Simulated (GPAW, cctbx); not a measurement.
## Bonding in monoclinic ZrO2 as X-rays see it

Aim: compute the bonding part of the density of monoclinic ZrO2, find which reflections carry it, and see how it biases an ordinary refinement.

The start was typed in with rough parameters and relaxed. All numbers below are calculated.

## 1. Relax the structure

The density hangs on the geometry, so cell and atoms are relaxed first, with the symmetry held. The cutoff is set higher than for the density because stress converges slowly with plane waves.

Settings: GPAW 26.7.0, PBE, 900 eV, 4×4×4 k-points, Fermi–Dirac width 0.05 eV, BFGS to 0.03 eV/Å.

```text
cell
1.0
     5.190000000    0.000000000    0.000000000
     0.000000000    5.250000000    0.000000000
    -0.884655167    0.000000000    5.286490824
Zr O
4 8
Direct
0.276000000 0.042000000 0.208000000
0.724000000 0.542000000 0.292000000
0.724000000 0.958000000 0.792000000
0.276000000 0.458000000 0.708000000
0.070000000 0.335000000 0.342000000
0.930000000 0.835000000 0.158000000
0.930000000 0.665000000 0.658000000
0.070000000 0.165000000 0.842000000
0.445000000 0.757000000 0.480000000
0.555000000 0.257000000 0.020000000
0.555000000 0.243000000 0.520000000
0.445000000 0.743000000 0.980000000
```

```console
$ OMP_NUM_THREADS=1 mpirun -n 8 gpaw python run.py > gpaw.log
```

```text
BFGS:    0     -112.871554        0.249626
BFGS:    1     -112.876792        0.216123
BFGS:    2     -112.894582        0.104183
BFGS:    3     -112.895528        0.088411
...
BFGS:   13     -112.901257        0.035239
BFGS:   14     -112.901600        0.032870
BFGS:   15     -112.901816        0.024546
cell  5.1701 5.2418 5.3531  90.00 99.65 90.00
volume 143.019 A^3, largest force 0.015 eV/A, largest stress 0.33 GPa
```

After 15 steps the volume has changed by -0.7 % and the energy by -0.030 eV; the largest stress left is 0.33 GPa. It took 32 min on 8 cores of Arm Neoverse N1 (shared host), peak memory 3.3 GiB.

Relaxed structure: P2_1/c (no. 14), a = 5.1701 Å, b = 5.2418 Å, c = 5.3531 Å, α = 90.00°, β = 99.65°, γ = 90.00°.

```csv
atom,mult.,x,y,z
Zr1,4,0.2760,0.0440,0.2100
O1,4,0.0662,0.3291,0.3480
O2,4,0.4506,0.7570,0.4764
```

## 2. The all-electron density

X-rays see the whole electron density, so the PAW density is rebuilt with its core regions. Subtracting spherical free atoms from the same code cancels the cores and leaves the deformation density Δρ, the part due to bonding.

Settings: PBE, 550 eV, 4×4×4 k-points, Fermi–Dirac width 0.05 eV; primitive cell of 12 atoms.

```console
$ OMP_NUM_THREADS=1 mpirun -n 8 gpaw python run.py > gpaw.log
```

```text
|iter:   1|       0s | -126.355504 | +0.46 |       |
|iter:   2|      10s | -121.984130 | -0.58 | -0.80 |
|iter:   3|      17s | -111.174672 | +0.45 | -0.86 |
...
|iter:  10|      85s | -111.325168c| -6.50 | -4.45c|
|iter:  11|      91s | -111.325168c| -7.29 | -5.17c|
|iter:  12|      94s | -111.325168c| -8.00c| -5.63c|
```

```text
grid (56, 60, 60)  electrons 224.000  moved by bonding 3.911 e
deformation density beyond 0.5 A of the nuclei: max 0.286, min -0.186 e/A^3
atom        x       y       z   Voronoi charge  moment
Zr1    0.2760  0.0440  0.2100      0.550       0.00
Zr2    0.7240  0.5440  0.2900      0.550       0.00
Zr3    0.7240  0.9560  0.7900      0.550       0.00
Zr4    0.2760  0.4560  0.7100      0.550       0.00
O 5    0.0662  0.3291  0.3480     -0.279       0.00
O 6    0.9338  0.8291  0.1520     -0.279       0.00
O 7    0.9338  0.6709  0.6520     -0.279       0.00
O 8    0.0662  0.1709  0.8480     -0.279       0.00
O 9    0.4506  0.7570  0.4764     -0.271       0.00
O 10   0.5494  0.2570  0.0236     -0.271       0.00
O 11   0.5494  0.2430  0.5236     -0.271       0.00
O 12   0.4506  0.7430  0.9764     -0.271       0.00
mean inner potential of superposed free atoms 21.158 V
total magnetic moment 0.000 muB
```

Deformation density in a plane through the shortest contact of the Zr atom at the origin, in 0.01 e/Å³ (clipped at ±99); x from -1.6 to 3.7 Å, y from 2.4 down to -2.4 Å:

```text
 -3  -2   2   9   .   .  12   6  -1  -3  -4  -4  -3   0   7   9
 -3  -2   2   9   .   .   .   5   0  -2  -3  -4  -3  -1   5   9
 -3  -2   1   9  24  25  15   5  -1  -3  -3  -4  -4  -4  -2   3
 -2  -3  -3   3  13  16   7  -1  -2  -2  -1  -1  -3  -7  -8  -5
  3  -3  -7  -8  -4  -3  -8  -7  -1   4   5   7   7  -3  -9 -10
  9   1  -6  -6   .   . -14  -6  10  18   .   .  20   7  -7  -8
 10   2  -1   8   .   .  -6  -1  17  26   .   .  19   8  -4  -3
  4  -3  -7  -4   .   . -11  -6   9  18   .   .  13   4  -3   0
 -3  -6  -8  -8  -4  -4 -10  -7  -1   4   7   8   4  -2  -4  -1
 -4  -5  -5  -5  -5  -5  -5  -5  -3  -3  -2  -2  -3  -5  -5  -3
 -3  -3  -3  -2  -2  -2  -2  -3  -4  -4  -4  -3  -3  -3  -4  -3
 -3  -3  -3  -2  -2  -2  -2  -3  -5  -4  -3   1   5   5   2  -2
 -3  -3  -3  -4  -5  -6  -5  -5  -7  -4   3   9  15  14   8   3
```

Atoms in or within 0.15 Å of the plane: Zr (0.0, 0.0), O (2.1, 0.0), O (0.1, 2.1) Å. Dots mark points within about 0.45 Å of a nucleus; large values next to them are atomic features.

O gains most (-0.28 e) and Zr loses most (+0.55 e), in averages over each element's sites, as electronegativity suggests. Such charges fall far short of formal ones, since overlapping free atoms already put density on their neighbours. Along the shortest contact from the Zr atom at the map's origin, Zr–O at 2.06 Å, Δρ is +0.08 e/Å³ at the midpoint and highest, +0.28, 1.47 Å from Zr (points within 0.5 Å of a nucleus left out): little sits at the middle, as in a polar contact, whose build-up shifts to the more electronegative atom. At the midpoints of other shortest contacts it is -0.01 (O–O, 2.56 Å) and -0.02 (Zr–Zr, 3.35 Å) e/Å³. Point values carry grid noise of about 0.01 e/Å³. The run needed 12 iterations, 2.5 min.

## 3. Structure factors

The Fourier components of Δρ, added to those of the free atoms, give the static X-ray structure factors; the Mott–Bethe relation turns them into the Fourier components V of the potential that fast electrons feel.

```text
static structure factors of the conventional cell: F in electrons, V (Mott-Bethe) in volts
   h  k  l      d  |F| table  |F| free   |F| DFT   change   |V| free  |V| DFT  change %
   1  0  0  5.0970    24.787    24.807    24.745   -0.062     1.987    2.038      2.6
   0  1  1  3.7190    39.311    39.308    39.699    0.391     2.850    2.676     -6.1
   1  1  0  3.6542    38.418    38.445    38.502    0.056     2.683    2.659     -0.9
  -1  1  1  3.1890   121.125   121.160   121.222    0.062     7.861    7.841     -0.3
   1  1  1  2.8484   113.726   113.786   112.861   -0.925     6.548    6.788      3.7
   0  0  2  2.6387    97.134    97.173    96.150   -1.023     5.142    5.370      4.4
   0  2  0  2.6209    72.557    72.735    70.179   -2.556     3.099    3.662     18.2
   2  0  0  2.5485    85.684    85.825    83.443   -2.382     3.779    4.275     13.1
  -1  0  2  2.5222    39.636    39.830    37.303   -2.527     1.044    1.560     49.3
   0  1  2  2.3569     4.584     4.642     3.911   -0.731     0.138    0.008    -94.4
   0  2  1  2.3474    47.589    47.621    46.709   -0.912     2.029    2.190      7.9
   1  2  0  2.3308     7.304     7.348     6.767   -0.581     0.065    0.166    156.1
   2  1  0  2.2920    15.491    15.337    16.828    1.491     1.692    1.441    -14.8
  -1  1  2  2.2728    12.929    12.983    12.097   -0.886     0.221    0.368     66.2
```

The largest X-ray change is -2.56 e on 020, 3.5 % of |F|. For electrons V goes as (Z − F)/g², so a change of F counts against Z − F, which is small at low angle and wherever the atoms' terms cancel: |V| of 012 moves by -94.4 % (0.14 to 0.01 V) against -15.7 % in |F|. These compare absolute values; so weak a component may also change sign. The last three rows still change by up to 1.49 e; the table stops while the angles are still low. The tabulated Hartree–Fock atoms differ from the free DFT atoms by up to 0.19 e, so the choice of reference atom matters too.

## 4. Which functional?

The same geometry is run with other functionals, to see whether the bonding signal is larger than the spread between approximations. Free atoms are LDA for LDA and PBE otherwise; meta-GGAs and hybrids keep PBE cores. Any other changed setting is in the row's label.

| run | ΔF 020 (e) | ΔF -1 0 2 (e) | ΔF 200 (e) | q(O) (e) | moved (e) | time |
| --- | --- | --- | --- | --- | --- | --- |
| PBE | -2.556 | -2.527 | -2.382 | -0.275 | 3.911 | 2.5 min |
| LDA | -2.457 | -2.411 | -2.290 | -0.268 | 3.723 | 92 s |
| RPBE | -2.601 | -2.581 | -2.422 | -0.277 | 4.006 | 3.4 min |
| r2SCAN | -2.749 | -2.707 | -2.568 | -0.303 | 4.216 | 13 min |
| PBE 300 eV | -2.122 | -2.043 | -1.954 | -0.253 | 4.547 | 35 s |
| PBE 750 eV | -2.563 | -2.535 | -2.389 | -0.275 | 3.884 | 1.8 min |
| PBE 2×2×2 | -2.558 | -2.532 | -2.383 | -0.275 | 3.917 | 28 s |
| PBE 150 eV (unsound) | +0.713 | +1.073 | +0.800 | -0.162 | 9.232 | 18 s |

At the base's settings ΔF(020) spans -2.749 to -2.457 e, a spread of 11 % of the PBE value; over the three listed reflections the spread is at most 12 %, so sign and size hold across the functionals. The run marked unsound (cutoff far too low) misses ΔF(020) by 3.269 e. Times are from shared hosts.

## 5. What a spherical-atom refinement makes of it

Routine crystallography fits spherical atoms. To see the bias, intensities are simulated from tabulated atoms plus the DFT change ΔF, so that bonding alone can misfit (6360 reflections of the full sphere, merged to the counts below, to 0.45 Å, 0.5 % proportional noise plus counting noise, assumed isotropic U as listed, Δρ smeared by the mean U) and refined with cctbx over different ranges.

```csv
range,data,R1,GooF,U Zr1 (true 0.0041),U O1 (true 0.0068),U O2 (true 0.0068),largest shift (Å),"Δρ max, min (e/Å³)"
all data,1644,0.0057,1.19,0.0041,0.0068,0.0068,0.0004,"0.35, -0.36"
"low resolution, d > 0.84",254,0.0057,2.17,0.0041,0.0068,0.0066,0.0006,"0.25, -0.18"
"high order, d < 0.75",1293,0.0059,0.92,0.0041,0.0068,0.0068,0.0004,"0.28, -0.25"
"occupancies free, d > 0.7",440,0.0050,1.42,0.0041,0.0086,0.0085,0.0007,"0.22, -0.19"
```

With all data GooF is 1.19, diluted by the many high-angle data; the misfit shows at low resolution; the top residual peak, near noise level, lies 0.58 Å from O and 1.69 Å from Zr. No U is off by more than 3 s.u. at low resolution. With Zr1 held at 1 and the scale free, the other occupancies refine to O1 1.042(0.004) and O2 1.040(0.004), on sites that are all full: they absorb part of the misfit, and only ratios to the fixed site mean anything.

## 6. Answer

Bonding moves 3.91 e in the primitive cell of monoclinic ZrO2 and changes the structure factors of the conventional cell in the table above by at most 2.56 e (020, 3.5 %), and among reflections above 2 % of the strongest by up to 15.7 % (012). The shortest bond, Zr–O, has Δρ = +0.08 e/Å³ at its midpoint, low for a shared bond; with the charge transfer this is a polar contact. At the base's settings ΔF(020) spans -2.749 to -2.457 e, a spread of 11 % of the PBE value; over the three listed reflections the spread is at most 12 %, so sign and size hold across the functionals. With all data GooF is 1.19, diluted by the many high-angle data. Limits: static density, frozen cores, no spin–orbit coupling.

[Outputs are excerpts: Python notices, other lines and further rows are left out; steps that failed or that the build refused (PBEsol, TPSS) are not shown.]

[Logs are printed without paths, hosts, clocks, repeated set-up lines and the standing remarks that a program may print on its own settings, such as how far it seeks lower states.]
